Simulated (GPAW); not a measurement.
# Near-edge structure at the N K edge of TaN (P-6m2)

Aim: the near-edge shape at the N K edge of TaN (P-6m2), and what the core hole does to it.

Program: GPAW 26.7.0. Level of theory: X-ray absorption from dipole matrix elements to empty bands, plane-wave PAW LDA, without spin-orbit coupling. Results are calculated unless marked as measured.

### Step 1. The starting structure

Symmetry: P-6m2, No. 187, hexagonal system. The conventional cell has a = 2.938 Å, b = 2.938 Å, c = 2.883 Å, α = 90.00°, β = 90.00°, γ = 120.00°. Nearest to Ta lie 6 N at 2.23 Å. Nearest to N lie 6 Ta at 2.23 Å. Farther neighbours and most contacts between anions are not listed.

As a file:

```
Ta N
1.0
     2.93800    0.00000    0.00000
    -1.46900    2.54438    0.00000
     0.00000    0.00000    2.88300
Ta N
1 1
Direct
  0.00000 0.00000 0.50000
  0.66667 0.33333 0.00000
```

### Step 2. The field without a hole

A plain self-consistent run shows whether there is a gap, which decides the set-up of the core-hole run.

scf.py

```python
import numpy as np
from ase import Atoms
from ase.parallel import parprint, paropen
from gpaw import GPAW, PW, FermiDirac, Mixer, MixerDif, setup_paths
from gpaw.test import gen
setup_paths.insert(0, '.')
gen('N', name='nch1s', xcname='LDA', corehole=(1, 0, 0), write_xml=True)
from gpaw.mpi import world
world.barrier()

atoms = Atoms('TaN',
    cell=[[2.938, 0, 0],
     [-1.469, 2.54438264, 0],
     [0, 0, 2.883]],
    scaled_positions=[[0, 0, 0.5],
     [0.66666667, 0.33333333, 0]],
    pbc=True)
atoms.calc = calc = GPAW(legacy_gpaw=True, mode=PW(500), xc='LDA', setups={1: 'nch1s'},
    kpts={'size': (10, 10, 9), 'gamma': True}, occupations=FermiDirac(0.05),
    charge=0, mixer=Mixer(0.1, 5, 50), maxiter=150,
    convergence={'density': 0.0001}, txt='scf.txt')
energy = atoms.get_potential_energy() + calc.get_reference_energy()
ef = calc.get_fermi_level()
out = dict(energy=energy, fermi=ef, forces=atoms.get_forces().tolist())
parprint(f'all-electron energy {energy:.4f} eV, Fermi level {ef:.4f} eV')
ev = np.array([[calc.get_eigenvalues(k, s) for k in range(len(calc.get_ibz_k_points()))] for s in range(calc.get_number_of_spins())])
out['homo'], out['lumo'], out['counts'] = ev[ev < ef].max(), ev[ev > ef].min(), sorted(set((ev < ef).sum((0, 2)).tolist()))
out['filled'] = (ev[:, 0] < ef).sum(1).tolist()
import json
with paropen('out.json', 'w') as f:
    json.dump(out, f)
```

On the command line:

```
OMP_NUM_THREADS=1 mpirun -n 2 gpaw python scf.py
```

Numbers of over 12 decimals in the logs are rounded to 6 here.

Log:

```text
Input parameters:
  convergence: {density: 0.0001}
  kpts: {gamma: True,
         size: (10, 10, 9)}
  maxiter: 150
  mixer: {backend: pulay,
          beta: 0.1,
          method: separate,
          nmaxold: 5,
          weight: 50}
  mode: {ecut: 500.0,
         name: pw}
  occupations: {fixmagmom: False,
                name: fermi-dirac,
                width: 0.05}
  setups: {1: nch1s}

Initialize ...

[... PAW data sets ...]

Reference energy: -425393.194025  # eV

Spin-paired calculation

[... convergence settings ...]
Symmetries present (total): 4
  [... symmetry matrices ...]

900 k-points: 10 x 10 x 9 Monkhorst-Pack grid + [1/20,1/20,0.000000]
155 k-points in the irreducible part of the Brillouin zone
       k-points in crystal coordinates                weights
   0:     0.00000000    0.00000000    0.00000000          1/900
   1:     0.00000000    0.00000000    0.11111111          2/900
   2:     0.00000000    0.00000000    0.22222222          2/900
   3:     0.00000000    0.00000000    0.33333333          2/900
   4:     0.00000000    0.00000000    0.44444444          2/900
   5:     0.00000000    0.10000000    0.00000000          2/900
   6:     0.00000000    0.10000000    0.11111111          4/900
   7:     0.00000000    0.10000000    0.22222222          4/900
   8:     0.00000000    0.10000000    0.33333333          4/900
   9:     0.00000000    0.10000000    0.44444444          4/900
          ...
 154:     0.50000000    0.50000000    0.44444444          4/900

Wave functions: Plane wave expansion
  Cutoff energy: 500.000 eV
  Number of coefficients (min, max): 537, 569
  Pulay-stress correction: 0.000000 eV/Ang^3 (de/decut=0.000000)
  Using FFTW library
  Wavefunction extrapolation:
    Improved wavefunction reuse through dual PAW basis

Occupation numbers: Fermi-Dirac:
  width: 0.0500  # eV

Eigensolver
   Davidson(niter=2)

Densities:
  Coarse grid: 16*16*15 grid
  Fine grid: 32*32*30 grid
  Total Charge: 0.000000

Density mixing:
  Method: separate
  Backend: pulay
  Linear mixing parameter: 0.1
  old densities: 5
  Width of damping distribution: 1.1
  Damping of long wavelength oscillations: 50

[... Hamiltonian set-up ...]
Number of atoms: 2
Number of atomic orbitals: 17
Number of bands in calculation: 15
Number of valence electrons: 18
Bands to converge: occupied

... initialized

Initializing position-dependent things.

Density initialized from atomic densities
Creating initial wave functions:
  15 bands from LCAO basis set

       Ta

           N

Atomic positions and initial magnetic moments

Positions:
   0 Ta     0.000000    0.000000    1.441500    ( 0.0000,  0.0000,  0.0000)
   1 N      1.469000    0.848128    0.000000    ( 0.0000,  0.0000,  0.0000)

Unit cell:
           periodic     x           y           z      points  spacing
  1. axis:    yes    2.938000    0.000000    0.000000    16     0.1590
  2. axis:    yes   -1.469000    2.544383    0.000000    16     0.1590
  3. axis:    yes    0.000000    0.000000    2.883000    15     0.1922

  Lengths:   2.938000   2.938000   2.883000
  Angles:   90.000000  90.000000 120.000000

Effective grid spacing dv^(1/3) = 0.1777

iter:   1   -23.451108
iter:   2   -22.824362   -1.41  -1.04
iter:   3   -22.324306   -1.52  -1.16
iter:   4   -22.320908   -3.07  -1.48
iter:   5   -22.314628   -2.25  -1.54
iter:   6   -22.311387   -3.24  -2.33
iter:   7   -22.308782c  -3.31  -2.55
iter:   8   -22.308451c  -5.03  -3.04
iter:   9   -22.308462c  -5.35  -3.46
iter:  10   -22.308448c  -5.93  -3.66
iter:  11   -22.308448c  -7.10  -4.40c
iter:  12   -22.308448c  -7.86c -4.49c

Converged after 12 iterations.

Dipole moment: (0.548221, -0.316515, -0.000000) |e|*Ang

Energy contributions relative to reference atoms: (reference = -425393.194025)

Kinetic:        +13.994911
Potential:      -15.000014
External:        +0.000000
XC:             -20.983483
Entropy (-ST):   -0.000357
Local:           -0.319685
SIC:             +0.000000
--------------------------
Free energy:    -22.308626
Extrapolated:   -22.308448

Showing only first 2 kpts
 Kpt  Band  Eigenvalues  Occupancy
  0     7      9.65598    2.00000
  0     8     10.93389    2.00000
  0     9     16.10359    0.00000
  0    10     17.42168    0.00000

  1     7      9.40844    2.00000
  1     8     11.64437    2.00000
  1     9     16.13976    0.00000
  1    10     16.13978    0.00000

Fermi level: 13.86386

No gap
No difference between direct/indirect transitions

Forces in eV/Ang:
  0 Ta    0.00000   -0.00001    0.00000
  1 N     0.00000   -0.00007    0.00000
Scalar-relativistic atomic LDA calculation for N (Nitrogen, Z=7)
Core hole in 1s state (1s occupation: 2.0)
300 radial gridpoints.
|------------------------------------------------|
|------------------------------------------------|
[... the atom generator's iteration count ...]

Energy contributions:
-------------------------
Kinetic:      +53.816217
XC:            -6.142385
Potential:   -101.727472
-------------------------
Total:        -54.053639

state      eigenvalue         ekin         rmax
-----------------------------------------------
1s^2.0 :   -14.019608    21.782698        0.149
2s^2.0 :    -0.676924     2.368146        1.016
2p^3.0 :    -0.265967     1.838177        0.965
-----------------------------------------------
(units: Bohr and Hartree)

Generating PAW setup
Kinetic energy of the core from tauc = 43.592016
Cutoffs:
rc(s)=1.140
rc(p)=1.000
rc(d)=1.090
rc(vbar)=1.120
rc(comp)=1.090
rc(nct)=1.140

Kinetic energy of the core states: 43.565395
Charge: 0.0
Core electrons: 2.0
Valence electrons: 5.0
Pseudo-core charge: 0.013034
Shape function alpha=8.417
Pseudo-electron charge 5.012684
state    eigenvalue         norm
--------------------------------
2s(2) :    -0.676924     1.071713
*s    :     0.323076
2p(3) :    -0.265967     0.952074
*p    :     0.734033
*d    :     0.000000
--------------------------------

Diagonalizing with gridspacing h=0.050

state   all-electron     PAW
-------------------------------
2s:      -0.676924    -0.677975
2p:      -0.265967    -0.268121
*d:                    0.048644
*f:                    0.076426
-------------------------------
all-electron energy -425415.5025 eV, Fermi level 13.8639 eV
```

It took 19 s on 2 MPI ranks of Arm Neoverse N1, shared host; peak memory 0.18 GiB; 38 s of CPU time.

The mesh shows no gap, so the system is treated as a metal and the core electron is put at the Fermi level (neutral cell).

### Step 3. Spectrum without a core hole, N atom 2

This cheap baseline ignores the attraction of the hole: it shows the absorber's empty states as they are in the ground state. The data set with a hole of occupation 0 only carries the core orbital.

The absorber has 6 Ta at 2.23 Å (trigonal prismatic, site symmetry -6m2).

xas.py

```python
import numpy as np
from ase import Atoms
from ase.parallel import parprint, paropen
from gpaw import GPAW, PW, FermiDirac, Mixer, MixerDif, setup_paths
from gpaw.test import gen
setup_paths.insert(0, '.')
gen('N', name='nch1s', xcname='LDA', corehole=(1, 0, 0), write_xml=True)
from gpaw.mpi import world
world.barrier()

atoms = Atoms('TaN',
    cell=[[2.938, 0, 0],
     [-1.469, 2.54438264, 0],
     [0, 0, 2.883]],
    scaled_positions=[[0, 0, 0.5],
     [0.66666667, 0.33333333, 0]],
    pbc=True)
atoms.calc = calc = GPAW(legacy_gpaw=True, mode=PW(500), xc='LDA', setups={1: 'nch1s'},
    kpts={'size': (13, 13, 12), 'gamma': True}, occupations=FermiDirac(0.1),
    charge=0, mixer=Mixer(0.1, 5, 50), maxiter=150,
    convergence={'density': 0.0001}, txt='scf.txt')
energy = atoms.get_potential_energy() + calc.get_reference_energy()
ef = calc.get_fermi_level()
out = dict(energy=energy, fermi=ef, forces=atoms.get_forces().tolist())
parprint(f'all-electron energy {energy:.4f} eV, Fermi level {ef:.4f} eV')
ev = np.array([[calc.get_eigenvalues(k, s) for k in range(len(calc.get_ibz_k_points()))] for s in range(calc.get_number_of_spins())])
out['homo'], out['lumo'], out['counts'] = ev[ev < ef].max(), ev[ev > ef].min(), sorted(set((ev < ef).sum((0, 2)).tolist()))
out['filled'] = (ev[:, 0] < ef).sum(1).tolist()

from ase.units import Ha
from gpaw.xas import dipole_matrix_elements
nb = int(calc.get_number_of_electrons() / 2) + 21
top = nb
nscf = calc.fixed_density(kpts={'size': (12, 12, 11), 'gamma': True},
    convergence={'eigenstates': 1.0}, txt='nscf.txt')
nscf.diagonalize_full_hamiltonian(nbands=nb)
cell = atoms.cell.array
ops = [cell.T @ U.T @ np.linalg.inv(cell.T) for U in nscf.wfs.kd.symmetry.op_scc]
E = np.arange(-25, 34, 0.1)
fwhm = np.interp(E, [4, 25], [0.9, 3.5])
Y, X, zero, highest = 0, 0, 1e9, 1e9
for spin in range(nscf.get_number_of_spins()):
    wfs = nscf.wfs
    A = dipole_matrix_elements(wfs.setups[1])
    eps = np.zeros((wfs.kd.nibzkpts, nb))
    d = np.zeros((3, A.shape[1], wfs.kd.nibzkpts, nb), complex)
    for kpt in wfs.kpt_u:
        if kpt.s == spin and 1 in kpt.P_ani:
            eps[kpt.k] = kpt.eps_n * Ha
            d[:, :, kpt.k] = (kpt.weight * wfs.nspins / 2) ** 0.5 * np.inner(A, kpt.P_ani[1])
    world.sum(eps)
    world.sum(d)
    T = np.einsum('amkn,bmkn->abkn', d, d.conj()).real
    T = sum(np.einsum('ai,ijkn,bj->abkn', R, T, R) for R in ops) / len(ops)
    empty = eps > ef
    zero, highest = min(zero, eps[empty].min()), min(highest, eps[:, top - 1].min())
    lines = [(eps, T, empty)] if spin == 0 else lines + [(eps, T, empty)]
for eps, T, empty in lines:
    f = np.einsum('aakn->akn', T).reshape(3, -1)
    x = eps.ravel() - zero
    w = np.interp(x, E, fwhm) / 2.35482
    g = np.exp(-0.5 * ((E[:, None] - x) / w) ** 2) / (w * (2 * np.pi) ** 0.5)
    Y = Y + (f * empty.ravel()) @ g.T
    X = X + (f * ~empty.ravel()) @ g.T
out.update(E=E.round(2).tolist(), xas=Y.tolist(), xes=X.tolist(), zero=zero, valid=highest - zero, nk=len(eps), nb=nb)
for i in range(0, len(E), 10):
    parprint(f'{E[i]:7.2f}', *(f'{v:10.3e}' for v in Y[:, i]))
import json
with paropen('out.json', 'w') as f:
    json.dump(out, f)
```

On the command line:

```
OMP_NUM_THREADS=1 mpirun -n 2 gpaw python xas.py
```

Log:

```text
Input parameters:
  convergence: {density: 0.0001}
  kpts: {gamma: True,
         size: (13, 13, 12)}
  maxiter: 150
  mixer: {backend: pulay,
          beta: 0.1,
          method: separate,
          nmaxold: 5,
          weight: 50}
  mode: {ecut: 500.0,
         name: pw}
  occupations: {fixmagmom: False,
                name: fermi-dirac,
                width: 0.1}
  setups: {1: nch1s}

Initialize ...

[...]
*p    :     0.734033
*d    :     0.000000
--------------------------------

Diagonalizing with gridspacing h=0.050

state   all-electron     PAW
-------------------------------
2s:      -0.676924    -0.677975
2p:      -0.265967    -0.268121
*d:                    0.048644
*f:                    0.076426
-------------------------------
all-electron energy -425415.5000 eV, Fermi level 13.8226 eV
[...]
32.00  1.171e-04  1.171e-04  1.083e-04
  33.00  1.128e-04  1.128e-04  1.069e-04
[key lines of the parts left out:]
Converged after 12 iterations.
Dipole moment: (0.547817, -0.316282, -0.000000) |e|*Ang
Free energy:    -22.307690
Fermi level: 13.82259
```

Elapsed: 2.2 min, on 2 MPI ranks; peak memory 0.32 GiB; 4.5 min of CPU time.

The N K spectrum, N atom 2, no core hole (energy from the lowest empty level; intensity scaled to a mean of 1 over the first 20 eV; polarised curves are means over the symmetry-equivalent atoms):

```
E (eV)  isotropic  ε ⊥ c  ε ∥ c
  -2.0       0.00   0.00   0.00
  -1.4       0.00   0.00   0.00
  -0.8       0.00   0.00   0.00
  -0.2       0.01   0.01   0.01
   0.4       0.03   0.04   0.02
   1.0       0.22   0.24   0.16
   1.6       0.64   0.71   0.50
   2.2       1.03   1.11   0.87
   2.8       1.19   1.26   1.05
   3.4       1.34   1.54   0.94
   4.0       1.65   1.84   1.28
   4.6       1.99   2.15   1.66
   5.2       2.14   2.24   1.94
   5.8       2.33   2.26   2.46
   6.4       2.31   2.20   2.51
   7.0       1.68   1.68   1.69
   7.6       0.99   0.93   1.11
   8.2       0.71   0.54   1.04
   8.8       0.76   0.52   1.23
   9.4       0.88   0.61   1.43
  10.0       0.90   0.62   1.44
  10.6       0.81   0.60   1.23
  11.2       0.83   0.70   1.09
  11.8       0.98   0.91   1.12
  12.4       1.03   1.04   1.02
  13.0       0.93   1.02   0.75
  13.6       0.79   0.95   0.49
  14.2       0.75   0.96   0.33
  14.8       0.78   1.02   0.29
  15.4       0.79   1.03   0.33
  16.0       0.75   0.90   0.44
  16.6       0.69   0.74   0.60
  17.2       0.67   0.63   0.75
  17.8       0.68   0.60   0.85
  18.4       0.68   0.58   0.87
  19.0       0.63   0.53   0.83
  19.6       0.55   0.45   0.75
  20.2       0.46   0.36   0.64
  20.8       0.38   0.31   0.51
  21.4       0.34   0.30   0.41
  22.0       0.34   0.33   0.35
  22.6       0.36   0.38   0.32
  23.2       0.38   0.41   0.32
  23.8       0.40   0.44   0.33
  24.4       0.41   0.45   0.33
  25.0       0.41   0.45   0.34
  25.6       0.42   0.45   0.35
  26.2       0.42   0.45   0.36
  26.8       0.43   0.45   0.38
  27.4       0.45   0.47   0.40
  28.0       0.48   0.51   0.43
  28.6       0.53   0.56   0.47
  29.2       0.59   0.62   0.53
  29.8       0.65   0.68   0.58
  30.4       0.68   0.72   0.62
  31.0       0.69   0.72   0.64
  31.6       0.68   0.70   0.64
```

Main maxima below 24 eV (height): 6.1 eV (2.39), 9.8 eV (0.91) and 12.3 eV (1.03). A K edge sees empty p states on the absorber.

The same matrix elements for filled bands give the N K emission of N atom 2 (ground-state approximation; energy from the lowest empty level, largest value 1):

```
E (eV)  emission
-24.00      0.00
-23.25      0.00
-22.50      0.00
-21.75      0.00
-21.00      0.00
-20.25      0.00
-19.50      0.00
-18.75      0.00
-18.00      0.00
-17.25      0.00
-16.50      0.00
-15.75      0.00
-15.00      0.00
-14.25      0.00
-13.50      0.00
-12.75      0.00
-12.00      0.00
-11.25      0.00
-10.50      0.00
 -9.75      0.00
 -9.00      0.02
 -8.25      0.20
 -7.50      0.51
 -6.75      0.40
 -6.00      0.50
 -5.25      0.84
 -4.50      0.99
 -3.75      0.48
 -3.00      0.08
 -2.25      0.07
 -1.50      0.09
 -0.75      0.06
  0.00      0.01
  0.75      0.00
  1.50      0.00
  2.25      0.00
  3.00      0.00
```

Emission maxima: -7.4 eV (0.52) and -4.6 eV (1.00).

### Step 4. Reference energy of the supercell

The photon energy needs a difference of total energies, so the cell and mesh of the coming hole run are first run without a hole.

scf.py: that of step 2 with these lines changed.

```diff
@@ -10,11 +10,25 @@
 
-atoms = Atoms('TaN',
-    cell=[[2.938, 0, 0],
-     [-1.469, 2.54438264, 0],
-     [0, 0, 2.883]],
-    scaled_positions=[[0, 0, 0.5],
-     [0.66666667, 0.33333333, 0]],
+atoms = Atoms('Ta8N8',
+    cell=[[0, 0, -5.766],
+     [2.938, -5.08876527, 0],
+     [-2.938, -5.08876527, 0]],
+    scaled_positions=[[0.75, 0, 0],
+     [0.75, 0.5, 0],
+     [0.25, 0, 0],
+     [0.75, 0, 0.5],
+     [0.25, 0.5, 0],
+     [0.75, 0.5, 0.5],
+     [0.25, 0, 0.5],
+     [0.25, 0.5, 0.5],
+     [0, 0.16666667, 0.66666667],
+     [0, 0.66666667, 0.66666667],
+     [0.5, 0.16666667, 0.66666667],
+     [0, 0.16666667, 0.16666667],
+     [0.5, 0.66666667, 0.66666667],
+     [0, 0.66666667, 0.16666667],
+     [0.5, 0.16666667, 0.16666667],
+     [0.5, 0.66666667, 0.16666667]],
     pbc=True)
-atoms.calc = calc = GPAW(legacy_gpaw=True, mode=PW(500), xc='LDA', setups={1: 'nch1s'},
-    kpts={'size': (10, 10, 9), 'gamma': True}, occupations=FermiDirac(0.05),
+atoms.calc = calc = GPAW(legacy_gpaw=True, mode=PW(500), xc='LDA', setups={8: 'nch1s'},
+    kpts={'size': (4, 5, 5), 'gamma': True}, occupations=FermiDirac(0.1),
     charge=0, mixer=Mixer(0.1, 5, 50), maxiter=150,
```

On the command line:

```
OMP_NUM_THREADS=1 mpirun -n 2 gpaw python scf.py
```

Log:

```text
Input parameters:
  convergence: {density: 0.0001}
  kpts: {gamma: True,
         size: (4, 5, 5)}
  maxiter: 150
  mixer: {backend: pulay,
          beta: 0.1,
          method: separate,
          nmaxold: 5,
          weight: 50}
  mode: {ecut: 500.0,
         name: pw}
  occupations: {fixmagmom: False,
                name: fermi-dirac,
                width: 0.1}
  setups: {8: nch1s}

Initialize ...

[...]
2s(2) :    -0.676924     1.071713
*s    :     0.323076
2p(3) :    -0.265967     0.952074
*p    :     0.734033
*d    :     0.000000
--------------------------------

Diagonalizing with gridspacing h=0.050

state   all-electron     PAW
-------------------------------
2s:      -0.676924    -0.677975
2p:      -0.265967    -0.268121
*d:                    0.048644
*f:                    0.076426
-------------------------------
all-electron energy -3403323.9950 eV, Fermi level 13.8323 eV
[key lines of the parts left out:]
Converged after 22 iterations.
Dipole moment: (0.000001, 5.060622, -0.000000) |e|*Ang
Free energy:   -178.456664
Fermi level: 13.83234
```

Elapsed: 9.1 min, on 2 MPI ranks; peak memory 0.51 GiB; 18 min of CPU time.

Reference energy: -3403323.995 eV with the cores included.

[end of part 1 of 2]

[Banner, clock and machine lines of the logs are left out without a mark of their own.]

[Logs are printed without paths, hosts, clocks, repeated set-up lines and the standing remarks that a program may print on its own settings, such as how far it seeks lower states.]

[Hosts, paths, dates, database ids (printed as entryN), source tags and the programs' standing remarks are cut or masked in the printed files.]

[Lists of maxima count a maximum above −3 eV only where it reaches 4 % of the highest in the window and stands out from its surroundings by 2 % of it (1.5 % where it reaches 55 %); shoulders and weaker maxima are passed over, and of the rest the first, up to two pre-edge ones and the few strongest are named.]
